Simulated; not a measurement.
# Ba3EuAl16 (Eu on 25 % of the Ba sites, one arrangement): unfolded bands, part 2 of 3

How much of the parent's band structure survives the second element in Ba3EuAl16 (Eu on 25 % of the Ba sites, one arrangement)? Spin–orbit coupling is left out of the bands unless a step names it.

DFT, PBE+U, plane-wave PAW, default files, scalar-relativistic (the session's first sound run).

So far: The structure; Relaxation.

The structure was built from a prototype and need not be the compound's stable phase.

## 3. Unfolding onto the small cell

The supercell folds the bands of 4 small cells together. Projecting each state on the small cell's wave vectors undoes that and gives the initial-state part of what angle-resolved photoemission maps, without matrix elements.

File input.yaml:

```yaml
crystal:
  lattice:
    - [4.5064342557, -4.5064342557, 0.0]
    - [-2.2532171278, -6.7596513835, 5.6571461637]
    - [-6.7596513835, -2.2532171278, -5.6571461637]
  atoms:
    - { symbol: Eu, position: [0.5, 0.75, 0.75], spin: 7.0 }
    - { symbol: Ba, position: [0.0, 0.5002566063, 0.5002566063] }
    - { symbol: Ba, position: [0.5, 0.25, 0.25] }
    - { symbol: Ba, position: [0.0, -0.0002566063, -0.0002566063] }
    - { symbol: Al, position: [0.8816244077, 0.3683755923, 0.1316244077] }
    - { symbol: Al, position: [0.3822945656, 0.1154841575, 0.8800732887] }
    - { symbol: Al, position: [0.8830659914, 0.8669340086, 0.6330659914] }
    - { symbol: Al, position: [0.3822945656, 0.6199267113, 0.3845158425] }
    - { symbol: Al, position: [0.1183755923, 0.1316244077, 0.3683755923] }
    - { symbol: Al, position: [0.6177054344, 0.8800732887, 0.1154841575] }
    - { symbol: Al, position: [0.1169340086, 0.6330659914, 0.8669340086] }
    - { symbol: Al, position: [0.6177054344, 0.3845158425, 0.6199267113] }
    - { symbol: Al, position: [0.0002976235, 0.8751617109, 0.3759724699] }
    - { symbol: Al, position: [0.4994868646, 0.6248382891, 0.1240275301] }
    - { symbol: Al, position: [-0.0002976235, 0.3759724699, 0.8751617109] }
    - { symbol: Al, position: [0.5005131354, 0.1240275301, 0.6248382891] }
    - { symbol: Al, position: [0.5005131354, 0.8751617109, 0.3759724699] }
    - { symbol: Al, position: [-0.0002976235, 0.6248382891, 0.1240275301] }
    - { symbol: Al, position: [0.4994868646, 0.3759724699, 0.8751617109] }
    - { symbol: Al, position: [0.0002976235, 0.1240275301, 0.6248382891] }
magnetization:
  spin_polarized: true
kpoints:
  mp_grid: { grid: [6, 6, 6] }
scf:
  occupations: { method: fermi_dirac, width: 0.05 }
  n_extra_bands: 23
hamiltonian:
  xc: pbe
  pseudopotentials: { kind: paw }
  hubbard: [{ species: Eu, l: f, u_eff: 6 }]
output:
  forces: true
  stress: true
  efg: { contact_densities: true }
  dos:
    projected:
      site_lists:
        Eu1: [0]
        Ba2: [1, 3]
        Ba3: [2]
        Al5: [4, 8]
        Al6: [5, 7, 9, 11]
        Al7: [6, 10]
        Al13: [12, 13, 14, 15, 16, 17, 18, 19]
    de: 0.05
    e_range: [-30, 12]
    method: { smearing: { sigma: 0.1, scheme: gaussian } }
  eigenstates:
    kpoints:
      - [0.0, 0.0, 0.0]
      - [0.0, -0.08333333, -0.08333333]
      - [0.0, -0.16666667, -0.16666667]
      - [0.0, -0.25, -0.25]
      - [0.0, -0.33333333, -0.33333333]
      - [0.0, -0.41666667, -0.41666667]
      # [... 33 more points ...]
      - [0.35056667, 0.32471667, -0.02585]
      - [0.42068, 0.28966, -0.13102]
    e_range: [-9.0, 4.0]
    unfold: { supercell_matrix: [[-1, 1, 0], [-1, 0, -2], [-1, -2, -2]] }
```

Launch:

```
dft run input.yaml --threads 8 --pin off --max-ram 12288MiB --backend cpu --events-out ev --progress --plain --runs-dir out
```

Numbers of over 12 decimals in the logs are rounded to 6 here.

What it wrote:

```text
[...]
Ba, Eu: output.efg is read without spin–orbit coupling, which moves field gradients at and beside such atoms by some per cent and up to a factor of two; PAW files take it under magnetization.noncollinear and magnetization.spin_orbit
[...]
Crystal: 20 atoms, lattice volume = 459.540 Å³
Basis set: ecut = 420 eV, 8977 PW (Γ), exchange–correlation on 90×128×128 points (8 copies of the dense FFT grid, shifted against one another)
Bands: 76, of which v1, the nominal top of the filled ones, is band 48 counted from 1 (47 counted from 0)
Symmetry: 8 space group operations
[...]
k-points: 46 of 216
[...]
SCF iter   1: F=—  HF=-35220.402696 eV  |F-HF|=—  |Δ(HF+E_count)|=         —  Δρ=1.67e-2 (↑1.67e-2 ↓1.48e-2)  dr2=1.18e1  dr2_m=3.70e-1  M=6.867 μB ∫|m|=6.979 μB  β_m=0.30  ethr=3.10e-3  ⟨swp⟩=9.2  Hψ=41763  notcnv=0  defer=612
[...]
SCF iter   8: F=—  HF=-35219.936728 eV  |F-HF|=—  |Δ(HF+E_count)|=   2.30e-5  Δρ=1.14e-5 (↑1.14e-5 ↓1.08e-5)  dr2=3.15e-6  dr2_m=7.61e-8  M=7.053 μB ∫|m|=7.360 μB  β_m=0.98  ethr=6.47e-8  ⟨swp⟩=2.0  Hψ=11445  notcnv=0
Bands: 71, of which v1, the nominal top of the filled ones, is band 48 counted from 1 (47 counted from 0)
[...]
SCF iter   1: F=—  HF=-35219.936737 eV  |F-HF|=—  |Δ(HF+E_count)|=         —  Δρ=3.71e-5 (↑3.71e-5 ↓1.08e-5)  dr2=1.16e-5  dr2_m=1.35e-6  M=7.053 μB ∫|m|=7.360 μB  ethr=3.71e-9  ⟨swp⟩=5.0  Hψ=70073  notcnv=0  defer=1
iteration 1: the SCF starts in the orbital order of the open f shells that the search before it chose, by its bands or by converging an SCF in each of two, with that order's moments; no other order was found more than 0.2 meV higher (one found slightly lower counts as degenerate)
[...]
SCF iter   2: F=—  HF=-35219.936759 eV  |F-HF|=—  |Δ(HF+E_count)|=   2.21e-5  Δρ=8.36e-5 (↑8.36e-5 ↓1.92e-5)  dr2=1.06e-4  dr2_m=5.40e-6  M=7.053 μB ∫|m|=7.361 μB  β_m=0.30  ethr=3.71e-9  ⟨swp⟩=3.4  Hψ=13518  notcnv=0
[...]
SCF iter   6: F=-35219.936734 eV  HF=-35219.936734 eV  |F-HF|=6.62e-10  |Δ(HF+E_count)|=   6.97e-9  Δρ=4.47e-7 (↑4.16e-7 ↓4.47e-7)  dr2=4.34e-9  dr2_m=1.22e-10  M=7.053 μB ∫|m|=7.361 μB  ethr=1.05e-10  ⟨swp⟩=10.5  Hψ=32629  notcnv=0
SCF 1 converged in 6 iterations: F = -35219.936734 eV  dr2 = 4.34e-9
[...]
NSCF: frozen V_eff on 41 k-points
SCF converged after 14 iterations (8 of them in the search for the orbital order of the open f shells)
Magnetization: 7.0529 μB (51.0264 up, 43.9736 down)
Absolute magnetization: 7.3623 μB (∫|ρ↑−ρ↓|, with the PAW one-centre terms)
[...]
Per-site moments (μB) at R_I (Å): [(6.956701, 1.413853), (-0.000552612, 1.421991), (-0.0002345, 1.425830), (-0.000552612, 1.421991), (-0.00110836, 1.104952), (-0.00414633, 1.098697), (-0.00577842, 1.091496), (-0.00414633, 1.098697), (-0.00110836, 1.104952), (-0.00414633, 1.098697), (-0.00577842, 1.091496), (-0.00414633, 1.098697), (-0.00413732, 1.109862), (-0.00413732, 1.109862), (-0.00413732, 1.109862), (-0.00413732, 1.109862), (-0.00413732, 1.109862), (-0.00413732, 1.109862), (-0.00413732, 1.109862), (-0.00413732, 1.109862)]
Free energy (F): -35219.936734 eV
[...]
Internal energy: -35219.890795 eV  (E = F + TS)
E sigma→0 (E₀):  -35219.913765 eV
Entropy (-TS):   -0.045939 eV (-2.297 meV/atom)
Fermi energy:    7.585746 eV
[...]
--- Forces (eV/Å), atoms counted from 1 ---
  atom   1  Eu    -0.00000000     0.00000000     0.00000000
  atom   2  Ba    -0.00789092    -0.00789092     0.00000000
  atom   3  Ba     0.00000000     0.00000000     0.00000000
  atom   4  Ba     0.00789092     0.00789092     0.00000000
  atom   5  Al    -0.00000000     0.00000000     0.00437168
  atom   6  Al     0.00290639     0.00290639     0.00527216
  atom   7  Al    -0.00000000     0.00000000     0.00872237
  atom   8  Al    -0.00290639    -0.00290639     0.00527216
  atom   9  Al     0.00000000    -0.00000000    -0.00437168
  atom  10  Al     0.00290639     0.00290639    -0.00527216
  atom  11  Al     0.00000000    -0.00000000    -0.00872237
  atom  12  Al    -0.00290639    -0.00290639    -0.00527216
  atom  13  Al    -0.00140905     0.00039029    -0.00087915
  atom  14  Al    -0.00039029     0.00140905     0.00087915
  atom  15  Al     0.00039029    -0.00140905     0.00087915
  atom  16  Al     0.00140905    -0.00039029    -0.00087915
  atom  17  Al     0.00039029    -0.00140905    -0.00087915
  atom  18  Al     0.00140905    -0.00039029     0.00087915
  atom  19  Al    -0.00140905     0.00039029     0.00087915
  atom  20  Al    -0.00039029     0.00140905    -0.00087915
  max |Σ_I F_I| component: 2.82e-18 eV/Å
--- Stress (GPa, compression-positive) ---
        0.519095       0.103763      -0.000000
        0.103763       0.519095       0.000000
       -0.000000       0.000000       0.202610
  P = ⅓ Tr σ = 0.4136 GPa (4.136 kbar)
--- PAW observables at the nuclei: V_zz in 10²¹ V/m², potentials from the cell's mean, atoms counted from 1 ---
  atom   1  Eu V_zz =    +3.218723   η = 0.0683   by run symmetry: allowed
            electrostatic potential = -11495.042909 V   contact ρ = 3677724.206170 e/Å³   contact ρ_s (e/Å³): all electrons +6.888066, valence +67.169771
  atom   2  Ba V_zz =    +2.654423   η = 0.0911   by run symmetry: allowed
[...]
atom   3  Ba V_zz =    +2.624134   η = 0.3966   by run symmetry: allowed
[...]
atom   4  Ba V_zz =    +2.654423   η = 0.0911   by run symmetry: allowed
[...]
atom   5  Al V_zz =    -0.360066   η = 0.5131   by run symmetry: allowed
[...]
atom   6  Al V_zz =    -0.499634   η = 0.0255   by run symmetry: allowed
[...]
atom   7  Al V_zz =    -0.554790   η = 0.1897   by run symmetry: allowed
[...]
atom   8  Al V_zz =    -0.499634   η = 0.0255   by run symmetry: allowed
[...]
atom   9  Al V_zz =    -0.360066   η = 0.5131   by run symmetry: allowed
[...]
atom  10  Al V_zz =    -0.499634   η = 0.0255   by run symmetry: allowed
[...]
atom  11  Al V_zz =    -0.554790   η = 0.1897   by run symmetry: allowed
[...]
atom  12  Al V_zz =    -0.499634   η = 0.0255   by run symmetry: allowed
[...]
atom  13  Al V_zz =    -1.964627   η = 0.0971   by run symmetry: allowed
[...]
atom  14  Al V_zz =    -1.964627   η = 0.0971   by run symmetry: allowed
[...]
atom  15  Al V_zz =    -1.964627   η = 0.0971   by run symmetry: allowed
[...]
atom  16  Al V_zz =    -1.964627   η = 0.0971   by run symmetry: allowed
[...]
atom  17  Al V_zz =    -1.964627   η = 0.0971   by run symmetry: allowed
[...]
atom  18  Al V_zz =    -1.964627   η = 0.0971   by run symmetry: allowed
[...]
atom  19  Al V_zz =    -1.964627   η = 0.0971   by run symmetry: allowed
[...]
atom  20  Al V_zz =    -1.964627   η = 0.0971   by run symmetry: allowed
[...]
--- Band table (eV; the first three rows and the last of 92) ---
  k-point 0 ↑: bands = [... 44 lower, 6.2539, 6.3441, 6.4470, 6.4490, 6.5271, 6.5584, 7.0307, 8.0558, ... 19 higher]
  k-point 1 ↑: bands = [... 44 lower, 6.2270, 6.2288, 6.3381, 6.3887, 6.7345, 7.1278, 7.2147, 7.9786, ... 19 higher]
  k-point 2 ↑: bands = [... 44 lower, 5.8896, 6.0352, 6.0723, 6.6005, 6.8444, 7.3660, 7.5428, 7.7215, ... 19 higher]
  k-point 45 ↓: bands = [... 44 lower, 8.0090, 8.0205, 8.1000, 8.3842, 8.4271, 8.8114, 8.9525, 8.9845, ... 19 higher]
Occupation matrices written to <dir>
```

It took 95 s on 8 threads of AMD EPYC 7B13 (Zen 3), shared host; peak memory 3.8 GiB.

This step gave:

- pressure: 0.4136 GPa
- zero of energy: Fermi level
- share of occupied states in no projected shell: 0.0137 of the occupied states in the window
- DOS at the Fermi level: 5.624 states/eV/cell

A(k,E), total, spin up over k along the path and E. Zero: Fermi level.

Values in eV⁻¹, 12 rows by 16 columns, each cell a mean:
```
0.44 1.27 1.99 1.09 1.06 1.70 1.61 1.82 0.41 0.89 0.71 0.49 0.49 1.54 2.88 1.67
1.04 1.64 0.80 1.32 1.30 0.27 0.43 0.94 2.18 1.86 1.26 0.77 0.68 1.71 2.49 3.09
1.79 0.78 0.54 0.58 0.63 0.72 0.82 0.94 1.09 0.86 1.21 2.17 2.73 1.69 1.35 1.43
1.46 1.13 0.26 0.21 0.19 0.43 0.32 0.48 2.08 1.72 1.53 1.17 0.65 1.52 1.81 1.44
1.11 1.46 2.10 1.61 1.64 1.76 1.50 1.65 1.45 1.79 1.40 1.29 1.57 1.52 1.65 2.17
2.97 2.22 2.30 2.71 2.30 2.49 2.87 2.65 1.64 1.88 2.39 3.15 3.61 3.21 2.08 1.85
0.64 1.17 0.53 0.34 0.70 0.41 0.47 1.06 1.33 1.06 1.24 0.68 0.47 0.24 0.56 0.20
1.64 1.67 1.76 1.02 0.45 0.35 0.98 0.95 0.67 0.74 0.83 1.36 0.18 0.08 0.42 0.67
0.13 0.22 0.83 1.86 2.46 2.55 1.29 0.19 0.11 0.39 0.63 0.20 0.57 0.09 0.12 0.44
0.05 0.06 0.10 0.50 1.01 1.02 1.41 1.16 0.49 0.64 0.08 0.05 0.36 0.80 0.84 0.88
0.04 0.07 0.43 0.58 0.12 0.11 0.16 0.75 1.41 0.49 0.06 0.04 0.07 0.23 0.28 0.81
0.14 0.67 0.54 0.06 0.04 0.04 0.05 0.06 0.09 0.53 0.60 0.12 0.51 0.85 0.79 0.25
```
Columns: k along the path (Å⁻¹) from 0 to 3.85 (not evenly spaced); rows upwards: E (eV) from -8.7 to 2.79.

A(k,E), total, spin dn over k along the path and E. Zero: Fermi level.

Values in eV⁻¹, 12 rows by 16 columns, each cell a mean:
```
0.25 1.26 1.88 1.09 1.23 1.63 1.65 1.88 0.42 0.96 0.68 0.26 0.36 1.49 2.98 1.84
1.09 1.58 0.83 1.37 1.14 0.21 0.34 0.84 2.22 1.83 1.29 0.82 0.73 2.00 2.47 2.93
1.74 0.74 0.48 0.48 0.59 0.75 0.84 0.93 1.10 0.89 1.17 2.13 2.78 1.57 1.30 1.37
1.40 1.20 0.24 0.16 0.14 0.35 0.25 0.42 1.98 1.63 1.52 1.10 0.53 1.41 1.78 1.42
0.94 1.17 1.93 1.47 1.48 1.57 1.33 1.45 1.25 1.58 1.15 1.14 1.27 1.18 1.38 1.97
1.56 0.82 0.86 1.27 0.90 1.11 1.46 1.26 0.24 0.52 1.07 1.72 2.34 1.95 0.70 0.44
0.56 1.15 0.48 0.24 0.57 0.30 0.38 0.99 1.32 0.99 1.12 0.62 0.35 0.14 0.47 0.11
1.61 1.59 1.73 1.02 0.44 0.34 0.96 0.92 0.58 0.66 0.77 1.33 0.16 0.06 0.40 0.70
0.11 0.20 0.80 1.83 2.44 2.54 1.27 0.18 0.10 0.38 0.60 0.18 0.57 0.08 0.11 0.38
0.05 0.06 0.10 0.50 1.00 1.01 1.40 1.18 0.50 0.63 0.07 0.05 0.34 0.81 0.85 0.88
0.04 0.06 0.44 0.57 0.12 0.11 0.16 0.72 1.39 0.50 0.06 0.04 0.07 0.22 0.27 0.81
0.19 0.68 0.53 0.06 0.04 0.04 0.04 0.06 0.08 0.52 0.61 0.17 0.52 0.85 0.79 0.24
```
Columns: k along the path (Å⁻¹) from 0 to 3.85 (not evenly spaced); rows upwards: E (eV) from -8.7 to 2.79.

Peaks of A(k,E) at the labelled points: for each region the eleven nearest the zero at most, each over 6 % of that point's highest, and the highest may be left out; weight and spread sum the levels within three half widths or 0.3 eV, so near peaks share levels. Peaks of the spectral function, the first 40 of 48 rows:

| point | weight on | E (eV) | A (1/eV) | weight near the peak | rms spread of levels (eV) |
| --- | --- | --- | --- | --- | --- |
| Γ | total | -4.24 | 7.348 | 3.94 | 0.061 |
| Γ | total | -2.28 | 11.95 | 5.795 | 0.044 |
| Γ | total | -1.5 | 4.262 | 1.98 | 0.088 |
| Γ | total | -0.52 | 4.368 | 1.994 | 0.039 |
| Γ | total | 0.64 | 9.493 | 5.849 | 0.157 |
| X | total | -6.34 | 4.53 | 2.038 | 0.031 |
| X | total | -5.4 | 6.017 | 5.949 | 0.152 |
| X | total | -5.12 | 9.101 | 5.949 | 0.152 |
| X | total | -3 | 4.562 | 1.976 | 0.019 |
| X | total | -2.3 | 4.37 | 3.67 | 0.204 |
| X | total | -1.9 | 5.829 | 5.415 | 0.257 |
| X | total | -1.7 | 5.52 | 3.963 | 0.133 |
| X | total | 1.04 | 3.276 | 1.988 | 0.128 |
| X | total | 1.88 | 6.234 | 3.847 | 0.102 |
| P | total | -6.3 | 4.53 | 1.996 | 0.002 |
| P | total | -5.28 | 12.03 | 5.982 | 0.056 |
| P | total | -2.72 | 4.982 | 3.043 | 0.17 |
| P | total | -2.34 | 3.865 | 3.797 | 0.238 |
| P | total | -1.8 | 8.274 | 4.47 | 0.142 |
| P | total | -0.06 | 3.807 | 1.967 | 0.093 |
| P | total | 2.46 | 7.411 | 3.848 | 0.073 |
| N | total | -7.02 | 7.675 | 3.976 | 0.051 |
| N | total | -3.88 | 4.448 | 2.903 | 0.16 |
| N | total | -3.52 | 3.559 | 3.971 | 0.238 |
| N | total | -3.44 | 3.551 | 2.983 | 0.211 |
| N | total | -2.3 | 3.593 | 1.766 | 0.095 |
| N | total | -1.34 | 4.668 | 2.036 | 0.034 |
| N | total | -0.44 | 8.758 | 5.949 | 0.144 |
| N | total | 1.06 | 10.46 | 5.947 | 0.086 |
| M | total | -8.2 | 4.257 | 1.99 | 0.016 |
| M | total | -6.66 | 4.263 | 1.986 | 0.012 |
| M | total | -2.12 | 10.3 | 7.697 | 0.152 |
| M | total | -0.5 | 5.513 | 3.932 | 0.143 |
| M | total | -0.28 | 5.168 | 3.932 | 0.143 |
| M | total | 0.9 | 8.705 | 4.062 | 0.037 |
| M | total | 1.7 | 6.182 | 3.928 | 0.113 |
| M | total | 1.86 | 6.117 | 3.921 | 0.111 |
| M | total | 2.56 | 4.099 | 2.112 | 0.117 |
| S | total | -6.62 | 4.396 | 1.958 | 0.021 |
| S | total | -4.76 | 3.852 | 1.991 | 0.081 |

The DOS has structure finer than the step of the table below, so its rows give means over 1 eV, whole bins alone (the curve runs from -29.4 to 2.52 eV). Peaks (eV: height): total -27.6: 30.9, -13.0: 57.9, -2.3: 34.3, 1.6: 15.7; Al 3p -2.8: 6.65, -2.0: 12.4, 0.9: 5.79, 1.5: 7.76; Al 3s -6.2: 3.89, -4.8: 2.84, 0.9: 3.15, 2.2: 2.79; Ba 5p -13.0: 53.8; Eu 4f -2.3: 25.5.

* holds the states left over by the projection beside any projected weight of its own. The DOS by E, zero at the Fermi level; means over each step; 7 of 12 lines; values in states/eV/cell:

| E (eV) | total | Al 3p | Al 3s | Ba 5p | Eu 4f | Eu 6p* | Eu 5d |
| --- | --- | --- | --- | --- | --- | --- | --- |
| -28 | 4.49 | 0.372 | 0.00782 | 1.9e-4 | 4.4e-5 | 0 | 0.00665 |
| -27 | 1.51 | 0.124 | 0.00243 | 6.7e-5 | 0 | 0 | 0.00228 |
| -26 | 0 | 0 | 0 | 0 | 0 | 0 | 0 |
| -25 | 0 | 0 | 0 | 0 | 0 | 0 | 0 |
| -24 | 0 | 0 | 0 | 0 | 0 | 0 | 0 |
| -23 | 0 | 0 | 0 | 0 | 0 | 0 | 0 |
| -22 | 0 | 0 | 0 | 0 | 0 | 0 | 0 |
| -21 | 0 | 0 | 0 | 0 | 0 | 0 | 0 |
| -20 | 2.26 | 0.0385 | 0.00362 | 0 | 0 | 0 | 4.3e-5 |
| -19 | 0.739 | 0.0126 | 0.00120 | 0 | 0 | 0 | 1.5e-5 |
| -18 | 0.00460 | 1.1e-4 | 1.1e-5 | 0 | 0 | 0 | 0 |
| -17 | 3.00 | 0.0721 | 0.00771 | 1.2e-4 | 0 | 0 | 9.2e-5 |
| -16 | 0 | 0 | 0 | 0 | 0 | 0 | 0 |
| -15 | 0 | 0 | 0 | 0 | 0 | 0 | 0 |
| -14 | 0 | 0 | 0 | 0 | 0 | 0 | 0 |
| -13 | 18.0 | 1.02 | 0.201 | 16.7 | 2.7e-4 | 0.00267 | 0.0180 |
| -12 | 4.6e-4 | 0 | 0 | 4.4e-4 | 0 | 0 | 0 |
| -11 | 0 | 0 | 0 | 0 | 0 | 0 | 0 |
| -10 | 0 | 0 | 0 | 0 | 0 | 0 | 0 |
| -9 | 0.657 | 0.114 | 0.377 | 0 | 0 | 0.00166 | 0.00196 |
| -8 | 3.60 | 1.22 | 1.91 | 0 | 3.6e-4 | 0.0208 | 0.0390 |
| -7 | 4.49 | 1.86 | 2.24 | 0 | 0.00132 | 0.0345 | 0.113 |
| -6 | 5.72 | 2.54 | 2.68 | 0 | 0.00370 | 0.0506 | 0.165 |
| -5 | 4.98 | 2.53 | 2.07 | 0 | 0.0114 | 0.0569 | 0.110 |
| -4 | 6.00 | 3.39 | 2.15 | 0 | 0.0335 | 0.0814 | 0.121 |
| -3 | 7.47 | 4.99 | 1.45 | 0 | 0.448 | 0.115 | 0.132 |
| -2 | 18.1 | 9.77 | 0.862 | 0 | 6.41 | 0.314 | 0.339 |
| -1 | 9.44 | 7.59 | 0.646 | 0 | 0.0602 | 0.499 | 0.475 |
| 0 | 6.09 | 3.86 | 1.08 | 0 | 0.0166 | 0.656 | 0.363 |
| 1 | 11.0 | 5.46 | 2.55 | 0 | 0.0166 | 1.86 | 0.784 |
| 2 | 13.5 | 6.42 | 2.51 | 0 | 0.0169 | 3.08 | 1.03 |

This run's widths, added to any smearing of the DOS itself: Gaussian 0.6 eV, Lorentzian 0.1 eV plus 0.08 an eV of depth. Table of intensity by binding energy, zero at the Fermi level; values in % of the maximum within 13 eV:

| binding energy (eV) | 21.2 eV | 150 eV | 1486.7 eV | 5950 eV |
| --- | --- | --- | --- | --- |
| -1 | 1.57 | 0.612 | 0.889 | 0.473 |
| 0 | 18.9 | 3.06 | 3.78 | 1.81 |
| 1 | 55.7 | 10.2 | 10.2 | 3.68 |
| 2 | 88.2 | 71.2 | 70.5 | 8.97 |
| 3 | 41.2 | 23.2 | 24.7 | 5.84 |
| 4 | 32.8 | 7.36 | 10.6 | 5.66 |
| 5 | 29.6 | 5.37 | 9.06 | 5.53 |
| 6 | 34.1 | 5.22 | 9.91 | 6.42 |
| 7 | 27.8 | 4.28 | 8.81 | 6.03 |
| 8 | 18.2 | 3.10 | 7.32 | 5.56 |
| 9 | 6.27 | 1.25 | 4.59 | 4.25 |
| 10 | 1.81 | 0.605 | 4.77 | 5.11 |
| 11 | 0.928 | 0.735 | 9.20 | 10.2 |
| 12 | - | 1.96 | 30.5 | 34.1 |
| 13 | - | 5.51 | 89.3 | 99.8 |
| 14 | - | 1.88 | 29.9 | 33.6 |
| 15 | - | 0.674 | 10.8 | 12.6 |
| 16 | - | 0.527 | 9.84 | 12.4 |
| 17 | - | 0.827 | 19.0 | 25.0 |
| 18 | - | 0.638 | 14.4 | 19.1 |
| 19 | - | 0.652 | 15.1 | 20.1 |
| 20 | - | 0.639 | 14.7 | 19.6 |
| 21 | - | 0.332 | 6.06 | 8.15 |
| 22 | - | 0.255 | 3.39 | 4.67 |
| 23 | - | 0.272 | 2.72 | 3.91 |
| 24 | - | 0.361 | 2.90 | 4.39 |
| 25 | - | 0.582 | 4.08 | 6.43 |
| 26 | - | 1.16 | 7.55 | 12.3 |
| 27 | - | 2.50 | 15.7 | 25.9 |
| 28 | - | 2.68 | 16.8 | 27.6 |
| 29 | - | 1.28 | 8.08 | 13.2 |

Maxima picked by a test of local sharpness, so broad peaks and shoulders can be missing; peaks within 0.45 eV of a curve's cut are left out. Valence peaks, by row:

| photon energy (eV) | binding energy (eV) | height (% of the maximum within 13 eV) | main shell | its share (%) |
| --- | --- | --- | --- | --- |
| 21.2 | 6.2 | 35.18 | Al 3s | 57.62 |
| 21.2 | 4.35 | 34.01 | Al 3s | 55.16 |
| 21.2 | 2.25 | 100 | Eu 4f | 62.5 |
| 150 | 13 | 5.533 | Ba 5p | 88.63 |
| 150 | 2.3 | 100 | Eu 4f | 93.13 |
| 1487 | 27.55 | 18.71 | Ba 5s | 97.25 |
| 1487 | 19.5 | 17.6 | Eu 5p | 92.97 |
| 1487 | 17.25 | 20.11 | Eu 5p | 89.19 |
| 1487 | 13 | 89.66 | Ba 5p | 98.31 |
| 1487 | 6.25 | 10.24 | Al 3s | 74.45 |
| 1487 | 2.3 | 100 | Eu 4f | 93.3 |
| 5950 | 27.55 | 30.83 | Ba 5s | 98.07 |
| 5950 | 19.5 | 23.51 | Eu 5p | 93.4 |
| 5950 | 17.25 | 26.57 | Eu 5p | 90.58 |
| 5950 | 13 | 100.2 | Ba 5p | 98.43 |
| 5950 | 2.3 | 11.3 | Eu 4f | 66.09 |

The intensity has structure finer than the step of the table below, so its rows give means over 2 eV, whole bins alone (the curve runs from -29.4 to 1.43 eV). Peaks (eV: height): Al K-beta -1.7: 99.9; Al K-beta, E along x -1.8: 93.9; Al K-beta, E along y -1.8: 93.9; Al K-beta, E along z -1.6: 113; Al L2,3 -6.3: 99.8, -4.5: 91.8.

Shapes are the site's partial DOS without matrix elements, which overweights lines from ligand s bands. Intensity against emission energy less the core level's binding energy, zero at the Fermi level; means over each step; values in % of the unpolarised maximum:

| emission energy less the core level's binding energy (eV) | Al K-beta | Al K-beta, E along x | Al K-beta, E along y | Al K-beta, E along z | Al L2,3 |
| --- | --- | --- | --- | --- | --- |
| -28 | 1.19 | 1.19 | 1.19 | 1.19 | 0.175 |
| -26 | 0.739 | 0.737 | 0.737 | 0.742 | 0.153 |
| -24 | 0.319 | 0.316 | 0.316 | 0.324 | 0.148 |
| -22 | 0.282 | 0.278 | 0.278 | 0.289 | 0.189 |
| -20 | 0.432 | 0.426 | 0.426 | 0.444 | 0.296 |
| -18 | 0.600 | 0.591 | 0.591 | 0.615 | 0.436 |
| -16 | 0.790 | 0.777 | 0.777 | 0.814 | 0.647 |
| -14 | 2.78 | 2.72 | 2.72 | 2.88 | 2.46 |
| -12 | 3.06 | 3.06 | 3.06 | 3.08 | 3.02 |
| -10 | 2.59 | 2.57 | 2.57 | 2.63 | 6.92 |
| -8 | 12.4 | 13.2 | 13.2 | 10.8 | 57.1 |
| -6 | 24.9 | 25.3 | 25.3 | 24.0 | 86.2 |
| -4 | 39.9 | 37.1 | 37.1 | 45.4 | 77.5 |
| -2 | 82.9 | 78.0 | 78.0 | 92.8 | 38.4 |
| 0 | 32.5 | 30.0 | 30.0 | 36.8 | 15.1 |

(Continued in part 3 of 3.)

[Logs are printed without paths, hosts, clocks, repeated set-up lines and the standing remarks that a program may print on its own settings, such as how far it seeks lower states.]

[Hosts, paths, dates, database ids (printed as entryN), source tags and the programs' standing remarks are cut or masked in the printed files.]

[Maps of the electrostatic potential energy from the program leave out the sawtooth potential of an applied field or a dipole correction, so their vacuum need not be flat; work functions include it.]
